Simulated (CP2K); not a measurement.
Consider morpholine at its PBE geometry (Å).

```xyz
15

C     1.1945   -0.5501   -0.3395
C     0.0567   -1.4830    0.0606
O    -1.2215   -0.9356   -0.3065
C    -1.4083    0.3446    0.3212
C    -0.3050    1.3215   -0.0714
N     0.9914    0.7490    0.3149
H     1.2130   -0.4746   -1.4470
H     2.1541   -0.9749   -0.0098
H     0.0850   -1.6566    1.1529
H     0.1352   -2.4473   -0.4582
H    -1.4197    0.2199    1.4204
H    -2.3914    0.7049   -0.0093
H    -0.4519    2.2750    0.4572
H    -0.3804    1.5170   -1.1617
H     1.7484    1.3899    0.0763
```

Method: CP2K XAS_TDP, all-electron GAPW, PBEh(45%), aug-cc-pVDZ, TDA, no relativity.

Where do the O K-edge lines lie, and how strong are they?

Leading lines: O3 531.42 eV. The leading line of an atom is its first one with 35 % of the strongest within 2.5 eV of its lowest line over the strength cut. 

The first six lines of each atom with a strength over 0.0015:

```
              atom  energy (eV)  states  strength, one atom
O3 (bonded to 2 C)       531.42       1              0.0099
                         531.66       1              0.0096
                         532.09       1              0.0074
                         532.66       1              0.0264
                         532.96       1              0.0020
                         533.14       2              0.0180
```

Lines are vertical, at one geometry, with no vibrational structure. Without a correction of the core level, line positions, and the gaps between valence and Rydberg lines, follow the share of exact exchange. At this level such K lines come out 3 to 6 eV under measured ones. These values hold no scalar relativity, about 0.4 eV for O 1s. Rydberg lines, and the discretised continuum above threshold, depend on the basis and the box.

Measured cost: 98 s on 2 threads of Arm Neoverse V1, shared host (CP2K, core-level spectrum, PBEh(45%), all-electron, C4H9NO, 15 atoms, basis aug-cc-pVDZ).

[Banner, clock and machine lines of the logs are left out without a mark of their own.]

[Logs are printed without paths, hosts, clocks, repeated set-up lines and the standing remarks that a program may print on its own settings, such as how far it seeks lower states.]

[Hosts, paths, dates, database ids (printed as entryN), source tags and the programs' standing remarks are cut or masked in the printed files.]
